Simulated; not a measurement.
Entries from a set of simulations; values are calculated unless marked as measured.

**Simulated STM of 1T-MgI2, 2 layers, AB**

The cell holds 6 atoms: 4 I and 2 Mg. Its edges and angles: a = 4.165 Å, b = 4.165 Å, c = 27.325 Å, α = 90.0°, β = 90.0°, γ = 120.0°. Vacuum lies along c.

```xyz
6
Lattice="4.1649 0.0000 0.0000 -2.0824 3.6069 0.0000 0.0000 0.0000 27.3249" Properties=species:S:1:pos:R:3
I     2.0824    1.2023    8.5000
Mg    0.0000    0.0000   10.1676
I     0.0000    2.4046   11.8356
I     0.0000    0.0000   15.4893
Mg    0.0000    2.4046   17.1573
I     2.0824    1.2023   18.8249
```

- method: plane-wave DFT, r2SCAN-D4, built-in PAW; Tersoff-Hamann images (and 1 further level or step)
- program: unnamed code
- settings of one run: cutoff 500 eV, 18×18×1 k-mesh, smearing width 0.05 eV, surface 1T-MgI2, 2 layers, AB, biases (-1, -1.5, -2.5, 1, 1.5, 2.5) V, heights (3, 4.5) Å
- cost: 4 runs, 4.9 min in all on 4 threads of Arm Neoverse V2, shared host (the runs of this entry)
- notes: The program’s warnings: xc potential rough in thin density. Spin-orbit coupling is left out, which matters for the bands of elements this heavy.
- ionisation energy, upper face: 6.73 eV
- filled states, sample bias -2.5 V, setpoint the mean density at 3 Å: corrugation 0.83 Å, highest over I
- filled states, sample bias -2.5 V, setpoint the mean density at 4.5 Å: corrugation 0.30 Å, highest over I
- empty states, sample bias +2.5 V, setpoint the mean density at 3 Å: corrugation 1.1 Å, highest 2.4 Å off the nearest upper atom (I)
- empty states, sample bias +2.5 V, setpoint the mean density at 4.5 Å: corrugation 0.98 Å, highest 2.4 Å off the nearest upper atom (I)

The bright spots lie over I in the filled states and over a site between the upper atoms in the empty states, with corrugations from 0.30 to 1.1 Å. Between 3 and 5 Å the density falls as exp(−2κz) with κ from 1.12 to 1.43 Å⁻¹, so the current drops by a factor of 9.4 to 17 per ångström.

[Logs are printed without paths, hosts, clocks, repeated set-up lines and the standing remarks that a program may print on its own settings, such as how far it seeks lower states.]

[Hosts, paths, dates, database ids (printed as entryN), source tags and the programs' standing remarks are cut or masked in the printed files.]
